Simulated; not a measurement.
# Thickness series of a Ag/LiH/VN junction, part 3 of 6

Aim: the conductance of Ag/LiH/VN junctions as the barrier thickens. The lower electrode is Ag fcc(111), the upper one VN rock salt(111); the barrier is LiH rock salt(111) (Li and H faces). In the first transport cell, after relaxation, the nearest pair of electrode and barrier is Ag–Li at 2.56 Å, along the normal, at the lower face and V–H at 2.00 Å, at a slant, at the upper one. All share a net of side 2.835 Å, which strains the lower electrode by -3.4 %, the upper one by -2.7 % and the barrier by +0.0 %, against typed lattice constants near PBE's. The first steps treat the bulk electrodes alone.

PBE DFT, plane waves, PAW files (the session's first sound run).

So far. Step 4 (Relaxing the interfaces): The largest force component on a free atom ends at 0.030 eV/Å. The work functions of the outer faces are 4.61 and 6.23 eV.

### 5. The open system: T(E)

This step: PBE DFT, plane waves, PAW files; ballistic transmission by layer matching between semi-infinite leads.

System of this step: Ag/LiH/VN. The cell holds 31 atoms: 8 Ag, 4 Li, 4 H, 8 V and 7 N. Its edges and angles: a = 2.835 Å, b = 2.835 Å, c = 60.164 Å, α = 90.0°, β = 90.0°, γ = 120.0°. Regions: left electrode, 8 atoms (8 Ag); barrier, 8 atoms (4 Li and 4 H); right electrode, 15 atoms (8 V and 7 N). Vacuum lies along c.

The relaxed core is set between ideal electrode layers (this cell holds 8 atomic planes between the electrodes; where that differs from the relaxed slab, whole periods were copied in or cut out without a new relaxation), which the solver continues as semi-infinite leads. A wide energy window on a coarse mesh (18×18) shows where the Fermi level lies against the barrier's bands; the projected density of states shows how far the metals' states reach in.

input.yaml reads:

```yaml
crystal:
  lattice:
    - [2.835, 0.0, 0.0]
    - [-1.4175, 2.4551820197, 0.0]
    - [0.0, 0.0, 60.1635632716]
  atoms:
    - { symbol: Ag, position: [0.66666667, 0.33333333, 0.1163494916] }
    - { symbol: Ag, position: [0.0, 0.0, 0.1572422564] }
    - { symbol: Ag, position: [0.33333333, 0.66666667, 0.1981350212] }
    - { symbol: Ag, position: [0.66666667, 0.33333333, 0.239027786] }
    - { symbol: Ag, position: [0.0, 0.0, 0.2799205508] }
    - { symbol: Ag, position: [0.33333333, 0.66666667, 0.3208133156] }
    - { symbol: Ag, position: [0.66666667, 0.33333333, 0.3617060804] }
    - { symbol: Ag, position: [0.0, 0.0, 0.4031807065] }
    - { symbol: Li, position: [0.0, 0.0, 0.4457677003] }
    - { symbol: H, position: [0.33333333, 0.66666667, 0.4634913774] }
    - { symbol: Li, position: [0.66666667, 0.33333333, 0.4842605232] }
    - { symbol: H, position: [0.0, 0.0, 0.502254098] }
    - { symbol: Li, position: [0.33333333, 0.66666667, 0.5224694507] }
    - { symbol: H, position: [0.66666667, 0.33333333, 0.5410278226] }
    - { symbol: Li, position: [0.0, 0.0, 0.5609853301] }
    - { symbol: H, position: [0.33333333, 0.66666667, 0.5828015653] }
    - { symbol: V, position: [0.66666667, 0.33333333, 0.6017848045] }
    - { symbol: "N", position: [0.0, 0.0, 0.619770056] }
    - { symbol: V, position: [0.33333333, 0.66666667, 0.6400685523] }
    - { symbol: "N", position: [0.66666667, 0.33333333, 0.6603670487] }
    - { symbol: V, position: [0.0, 0.0, 0.680665545] }
    - { symbol: "N", position: [0.33333333, 0.66666667, 0.7009640413] }
    - { symbol: V, position: [0.66666667, 0.33333333, 0.7212625377] }
    - { symbol: "N", position: [0.0, 0.0, 0.741561034] }
    - { symbol: V, position: [0.33333333, 0.66666667, 0.7618595304] }
    - { symbol: "N", position: [0.66666667, 0.33333333, 0.7821580267] }
    - { symbol: V, position: [0.0, 0.0, 0.802456523] }
    - { symbol: "N", position: [0.33333333, 0.66666667, 0.8227550194] }
    - { symbol: V, position: [0.66666667, 0.33333333, 0.8430535157] }
    - { symbol: "N", position: [0.0, 0.0, 0.8633520121] }
    - { symbol: V, position: [0.33333333, 0.66666667, 0.8836505084] }
kpoints:
  mp_grid: { grid: [12, 12, 1] }
scf:
  occupations: { method: fermi_dirac, width: 0.1 }
  max_iter: 150
hamiltonian:
  xc: pbe
output:
  transmission:
    kmesh: [18, 18]
    e_range: [-2.5, 2.5]
    de: 0.1
    leads: [[3, 4], [23, 25]]
  dos: { projected: true, e_range: [-6, 5], de: 0.05 }
  write_potential: true
  write_density: true
  volumetric_format: npy
  elf: true
```

Run with:

```sh
> dft run input.yaml --threads 4 --pin off --max-ram 10240MiB --backend cpu --events-out ev --progress --plain --runs-dir out
```

Numbers of over 12 decimals in the logs are rounded to 6 here.

Output:

```text
[...]
Crystal: 31 atoms, lattice volume = 418.765 Å³
Basis set: ecut = 420 eV, 8229 PW (Γ)
Bands: 185, of which v1, the nominal top of the filled ones, is band 154 counted from 1 (153 counted from 0)
Symmetry: 6 space group operations
[...]
k-points: 19 of 144 (time reversal used)
[...]
SCF iter   1: F=—  HF=-87609.299865 eV  |F-HF|=—  |Δ(HF+E_count)|=         —  Δρ=1.77e-2  dr2=5.24e1  ethr=1.77e-3  ⟨swp⟩=6.9  Hψ=13081  notcnv=0
[...]
SCF iter   9: F=-87609.090990 eV  HF=-87609.090990 eV  |F-HF|=2.27e-8  |Δ(HF+E_count)|=   6.97e-9  Δρ=1.77e-6  dr2=4.05e-8  ethr=3.26e-11  ⟨swp⟩=7.5  Hψ=12193  notcnv=0
SCF 1 converged in 9 iterations: F = -87609.090990 eV  dr2 = 4.05e-8
[...]
transmission: 190 of 1850 steps passed
transmission: 374 of 1850 steps passed
[...]
transmission: 1850 of 1850 steps passed
WARN: The output density's exchange-correlation potential varies sharply where the density is thin. Do not read a vacuum level from v_tot or v_xc, or from such a field of the output density. On a cell that repeats whose density bears no net charge and no dipole along the vacuum's axis use v_es (v_loc + v_h of the components); under efield.dipole_correction with no amplitude use v_es + v_field, which holds any externa [...]
SCF converged after 9 iterations
Free energy (F): -87609.090990 eV
[...]
Internal energy: -87608.545195 eV  (E = F + TS)
E sigma→0 (E₀):  -87608.818092 eV
Entropy (-TS):   -0.545794 eV (-17.606 meV/atom)
Fermi energy:    11.213579 eV
[...]
--- Band table (eV; the first three rows and the last of 19) ---
  k-point 0: bands = [... 150 lower, 9.8640, 9.8710, 10.1088, 10.1088, 10.4069, 10.4069, 10.4885, 10.6544, ... 27 higher]
  k-point 1: bands = [... 150 lower, 9.9913, 10.0759, 10.2109, 10.3427, 10.3498, 10.5506, 10.5770, 10.7100, ... 27 higher]
  k-point 2: bands = [... 150 lower, 10.1315, 10.2045, 10.3441, 10.4700, 10.5065, 10.7813, 10.8280, 11.0025, ... 27 higher]
  k-point 18: bands = [... 150 lower, 11.6968, 11.7448, 11.8000, 11.8097, 11.8541, 11.9559, 11.9711, 12.0299, ... 27 higher]
--- Transmission ---
  basis      : 61 plane waves across, 50 finite elements along
  points     : 37, standing for a mesh of 18 x 18
  energies   : 51 from -2.500000 to 2.500000 eV about the Fermi level, 0.100000 eV apart; the leads are filled to 0.000000 eV, and channels, transmission and decay are at 0.000000 eV
  crystal 0  : Ag1, at the sites [3, 4], period 2.4603 Å, over 17.22 Å; its Hamiltonian steps by up to 10.9 meV
    offset         : up to 0.0000 Å between an atom of the period and one for which it stands
    channels       : 7.870370e-1 a spin
    conductance    : none, the energies end too early or step too widely for 300 K: set another output.transmission.e_range or a lower de, or, where they end at an eighth of basis.ecutwfc, a higher one
    slowest decay  : 0.0165 /Å at (0.0556, 0.0556)
  crystal 1  : V1N1, at the sites [23, 25], period 2.4425 Å, over 17.10 Å; its Hamiltonian steps by up to 11.0 meV
[...]
channels       : 1.783951e0 a spin
[...]
junction   : crystal 0 to crystal 1, 14.91 to 43.29 Å
    transmission   : 1.275224e-2 a spin
[...]
```

Run time: 4.3 min. Hardware: 4 threads of Arm Neoverse N1, shared host; peak memory 2.8 GiB; 17 min of CPU time.

In the SCF lines HF is the Harris–Foulkes energy and dr2 the Hartree energy of the density residual, in eV; the loop may stop once dr2 is under the threshold and the program's other checks hold. Hψ counts applications of the Hamiltonian.

This run has no spin polarisation although its electron count is odd.

This step gave:

```yaml
free_energy: -87609.0910 eV
fermi_energy: 11.21 eV
level_to_which_the_leads_are_filled: 0 eV from the Fermi level
transmission_at_the_fermi_level_a_spin_zone_mean: 0.01275
channels_of_the_lower_lead: 0.7870
channels_of_the_upper_lead: 1.784
potential_step_in_the_lower_lead: 10.9 meV
potential_step_in_the_upper_lead: 11 meV
```

One spin. Transmission, zone mean against energy, zero at the Fermi level:

```
energy (eV)  transmission, zone mean
      -2.50                   4.6e-5
      -2.40                   3.3e-5
      -2.20                   1.0e-4
      -2.10                   9.8e-5
      -2.00                   8.7e-5
      -1.80                   2.2e-4
      -1.70                   2.6e-4
      -1.60                   3.7e-4
      -1.40                   5.9e-4
      -1.30                   7.1e-4
      -1.10                  0.00148
      -1.00                  0.00219
      -0.90                  0.00243
      -0.70                  0.00435
      -0.60                  0.00396
      -0.50                  0.00525
      -0.30                   0.0120
      -0.20                   0.0650
      -0.10                   0.0197
       0.00                   0.0128
       0.10                   0.0111
       0.20                   0.0119
       0.30                   0.0169
       0.40                   0.0324
       0.50                  0.00833
       0.60                   0.0267
       0.70                   0.0243
       0.90                   0.0200
       1.00                   0.0207
       1.10                   0.0362
       1.30                   0.0777
       1.40                   0.0996
       1.60                   0.0866
       1.70                   0.0687
       1.80                   0.0555
       2.00                    0.128
       2.10                    0.130
       2.20                    0.137
       2.40                    0.166
       2.50                    0.184
```

One spin. Open channels, zone mean against energy, zero at the Fermi level:

| energy (eV) | lower lead | upper lead |
| --- | --- | --- |
| -2.50 | 0.392 | 0.367 |
| -2.40 | 0.392 | 0.386 |
| -2.20 | 0.466 | 0.515 |
| -2.10 | 0.522 | 0.509 |
| -2.00 | 0.522 | 0.509 |
| -1.80 | 0.522 | 0.735 |
| -1.70 | 0.522 | 0.790 |
| -1.60 | 0.522 | 0.827 |
| -1.40 | 0.522 | 0.870 |
| -1.30 | 0.651 | 1 |
| -1.10 | 0.651 | 1.07 |
| -1.00 | 0.651 | 1.09 |
| -0.90 | 0.670 | 1.19 |
| -0.70 | 0.667 | 1.24 |
| -0.60 | 0.667 | 1.35 |
| -0.50 | 0.648 | 1.43 |
| -0.30 | 0.648 | 1.51 |
| -0.20 | 0.806 | 1.52 |
| -0.10 | 0.806 | 1.65 |
| 0.00 | 0.787 | 1.78 |
| 0.10 | 0.787 | 1.65 |
| 0.20 | 0.787 | 1.54 |
| 0.30 | 0.769 | 1.64 |
| 0.50 | 0.769 | 1.74 |
| 0.60 | 0.787 | 1.67 |
| 0.70 | 0.787 | 1.59 |
| 0.90 | 0.769 | 1.35 |
| 1.00 | 0.843 | 1.19 |
| 1.10 | 0.824 | 1.16 |
| 1.30 | 0.824 | 1.56 |
| 1.40 | 0.824 | 1.38 |
| 1.60 | 0.806 | 0.821 |
| 1.70 | 0.759 | 0.840 |
| 1.80 | 0.759 | 0.830 |
| 2.00 | 0.759 | 1.03 |
| 2.10 | 0.741 | 1.03 |
| 2.20 | 0.796 | 1.02 |
| 2.40 | 0.741 | 1.31 |
| 2.50 | 0.704 | 1.40 |

Transmission over k1 and k2. At 0.0000 eV from the Fermi level.

Values, 12 rows by 16 columns, each cell a mean:
```
0.0686 0.0589 0.0298 0.0070 0.0005 0.0004 0.0078 0.0299 0.0589 0.0527 0.0152 0.0000 0.0000 0.0000 0.0000 0.0000
0.0387 0.0220 0.0113 0.0049 0.0031 0.0011 0.0023 0.0056 0.0130 0.0227 0.0273 0.0098 0.0000 0.0000 0.0000 0.0000
0.0004 0.0006 0.0023 0.0035 0.0025 0.0147 0.0207 0.0050 0.0020 0.0039 0.0016 0.0004 0.0002 0.0000 0.0000 0.0000
0.0158 0.0004 0.0008 0.0100 0.0106 0.0021 0.0019 0.0019 0.0017 0.0069 0.0141 0.0004 0.0004 0.0119 0.0039 0.0000
0.0638 0.0197 0.0037 0.0115 0.0108 0.0019 0.0007 0.0001 0.0005 0.0013 0.0085 0.0130 0.0030 0.0088 0.0497 0.0273
0.0456 0.0548 0.0152 0.0036 0.0021 0.0017 0.0007 0.0001 0.0000 0.0002 0.0013 0.0021 0.0025 0.0047 0.0268 0.0684
0.0666 0.0477 0.0384 0.0071 0.0036 0.0089 0.0041 0.0006 0.0002 0.0001 0.0006 0.0020 0.0079 0.0070 0.0054 0.0313
0.0360 0.0051 0.0226 0.0128 0.0012 0.0072 0.0183 0.0043 0.0012 0.0010 0.0013 0.0020 0.0177 0.0108 0.0009 0.0046
0.0003 0.0000 0.0000 0.0001 0.0002 0.0004 0.0023 0.0037 0.0019 0.0049 0.0117 0.0075 0.0025 0.0036 0.0015 0.0004
0.0158 0.0000 0.0000 0.0000 0.0001 0.0119 0.0116 0.0071 0.0038 0.0062 0.0115 0.0071 0.0037 0.0045 0.0054 0.0091
0.0611 0.0000 0.0000 0.0000 0.0000 0.0000 0.0355 0.0522 0.0402 0.0168 0.0039 0.0004 0.0008 0.0069 0.0277 0.0522
0.0436 0.0462 0.0363 0.0099 0.0003 0.0118 0.0394 0.0668 0.0467 0.0588 0.0395 0.0100 0.0004 0.0150 0.0521 0.0700
```
Columns: k1 (b1) from -0.5 to 0.444; rows upwards: k2 (b2) from -0.5 to 0.444.

Open channels of the lower lead over k1 and k2. At 0.0000 eV from the Fermi level.

Values, 12 rows by 16 columns, each cell a mean:
```
1.00 1.00 1.00 1.00 1.00 1.00 1.00 1.00 1.00 0.85 0.22 0.00 0.00 0.00 0.00 0.00
1.00 1.00 1.00 1.00 1.00 1.00 1.00 1.00 1.00 1.00 0.89 0.37 0.00 0.00 0.00 0.00
1.00 1.00 1.00 1.00 1.00 1.00 1.00 1.00 1.00 1.00 1.00 1.00 0.63 0.11 0.00 0.00
1.00 1.00 1.00 1.00 1.00 1.00 1.00 1.00 1.00 1.00 1.00 1.00 1.00 0.78 0.15 0.00
1.00 1.00 1.00 1.00 1.00 1.00 0.74 0.07 0.67 0.74 1.00 1.00 1.00 1.00 1.00 0.41
1.00 1.00 1.00 1.00 1.00 1.00 0.74 0.07 0.00 0.22 1.00 1.00 1.00 1.00 1.00 1.00
0.96 0.74 1.00 1.00 1.00 1.00 1.00 0.41 0.30 0.07 0.56 1.00 1.00 1.00 1.00 1.00
0.89 0.07 0.56 1.00 1.00 1.00 1.00 1.00 0.96 0.74 1.00 1.00 1.00 1.00 1.00 1.00
0.89 0.00 0.00 0.30 0.85 1.00 1.00 1.00 1.00 1.00 1.00 1.00 1.00 1.00 1.00 1.00
0.89 0.00 0.00 0.00 0.19 0.78 1.00 1.00 1.00 1.00 1.00 1.00 1.00 1.00 1.00 1.00
0.89 0.00 0.00 0.00 0.00 0.00 0.52 0.96 1.00 1.00 1.00 1.00 1.00 1.00 1.00 1.00
0.96 0.67 0.67 0.67 0.67 0.67 0.67 0.96 1.00 1.00 1.00 1.00 1.00 1.00 1.00 1.00
```
Columns: k1 (b1) from -0.5 to 0.444; rows upwards: k2 (b2) from -0.5 to 0.444.

Open channels of the upper lead over k1 and k2. At 0.0000 eV from the Fermi level.

Ten even steps from '_' (1.00) to '@' (5.00):
```
______::______::__________::::::____
____________________________::::____
::::____::::__::::____::::::::++::::
______::::::::::::::::______::::::::
______::::++++++++++::::______::__::
::______::++++++++++++::______::____
__::__::::++++##++##++++::::__::____
______::::++++++@@@@++++++::::______
________::++++##@@@@@@##++++::______
________::::++++++@@@@++++++::::____
______::__::::++++##++##++++::::__::
::____::______::++++++++++++::______
__::__::______::::++++++++++::::____
__::::::::______::::::::::::::::____
::::::++::::::::____::::__::::____::
______::::__________________________
______::::::__________::______::____
______::____::__________::____::____
```
Columns: k1 (b1) from -0.5 to 0.444; rows upwards: k2 (b2) from -0.5 to 0.444.

Projected DOS an atom over height of the atomic layer and energy from the Fermi level. Layers: Ag Ag Ag Ag Ag Ag Ag Ag Li H Li H Li H Li H V N V N V N V N V N V N V N V; projections on atoms miss part of the total, and the computed bands can run out at the top of the range; a column is the mean of 2 neighbouring layers, the last of those left over.

Ten even steps from '0' (0.00 states/eV) to '9' (3.59 states/eV), each cell a mean:
```
0000000011111113
0000000011111116
0000000033555535
0000000034333349
0000000034333335
0000000022222233
0000000021222115
0000000021111116
0000000010111104
0000000010000003
0000000010000002
0000000000000001
0000000000000000
4553000000000000
9887000000000000
9889010000000000
9889000000000000
8889101001000000
8888000001111110
7777010011111120
6667000122232331
7888000033333331
```
Columns: height of the atomic layer (Å) from 8.23 to 53.2 (not evenly spaced); rows upwards: energy from the Fermi level (eV) from -6 to 2.3.

ELF in the ca plane at fractional y = 0.000, with atoms of Ag and Li and H and N and V within 0.2 Å of it. It is the smooth field of the valence electrons, not physical close to the nuclei.

Ten even steps from '0' (0.19 × 1e-1) to '9' (9.99 × 1e-1), each cell a mean:
```
00014999994001007930232257447521111577611111
23201699961023200101321125776211231245213211
77400146510037740013421112442111354211145311
99500001100048862125520221111121376411367412
88500023200048851024420111221111365311256411
45300378840025410002321113664111243123124311
01103899983011104510232247667411111467411111
00014999994000019950232367227621001677620012
```
Columns run along c (16.0 Å, from fractional 0.46 to 0.73 of the cell), rows up along a (2.8 Å). Atoms in or near the plane, at fractional coordinates: H at (0.50, 0.00), Li at (0.56, 0.00), N at (0.62, 0.00), V at (0.68, 0.00).

Electrostatic potential energy in the ca plane at fractional y = 0.000, with atoms of Ag and Li and H and N and V within 0.2 Å of it. With pseudopotentials it is smooth inside the atoms' cores, unlike the true potential.

Values in eV, 5 rows by 16 columns, each cell a mean:
```
 12  14  11  12 -10 -20   8  -9   4  12   8   4  12  11 -10   6
  3  12   2  10   7   2  13   9  11  10  10  11  10  12   9  11
 -3  11  -5   7  12  11  14  11  12   9   9  11   8  12  11  12
  7  13   6  11   1  -6  11   5   9  11  11  11  10  11   5  10
 13  14  12  13 -12 -22   7 -15   1  12   6  -2  12  10 -16   4
```
Columns run along c (16.0 Å, from fractional 0.32 to 0.59 of the cell; values clipped at the 3rd and 97th percentile), rows up along a (2.8 Å). Atoms in or near the plane, at fractional coordinates: Ag at (0.40, 0.00), Li at (0.45, 0.00), H at (0.50, 0.00), Li at (0.56, 0.00).

Valence density in the ca plane at fractional y = 0.000, with atoms of Ag and Li and H and N and V within 0.2 Å of it. It is the smooth field of the valence electrons, not physical close to the nuclei.

Values in e/Å³, 5 rows by 16 columns, each cell a mean:
```
 0  0  1  0  0  0  2  0  0  2  1  0  1  7  1  0
 0  0  0  0  0  0  0  0  0  1  0  0  0  1  0  0
 0  0  0  0  0  0  0  0  1  0  0  1  1  0  1  1
 0  0  0  0  0  0  0  0  0  1  1  0  0  2  0  0
 0  0  1  0  0  0  3  0  0  3  1  0  1 10  1  0
```
Columns run along c (16.0 Å, from fractional 0.46 to 0.73 of the cell), rows up along a (2.8 Å). Atoms in or near the plane, at fractional coordinates: H at (0.50, 0.00), Li at (0.56, 0.00), N at (0.62, 0.00), V at (0.68, 0.00).

At the Fermi level the transmission is 0.013, as a zone mean for one spin on this coarse mesh. At the Fermi level the layers of this cell's barrier hold from 0.0046 to 0.095 states an eV and atom. In the worse lead the potential repeats within 11 meV, which the program lets pass.

[end of part 3 of 6]

[Logs are printed without paths, hosts, clocks, repeated set-up lines and the standing remarks that a program may print on its own settings, such as how far it seeks lower states.]

[Hosts, paths, dates, database ids (printed as entryN), source tags and the programs' standing remarks are cut or masked in the printed files.]
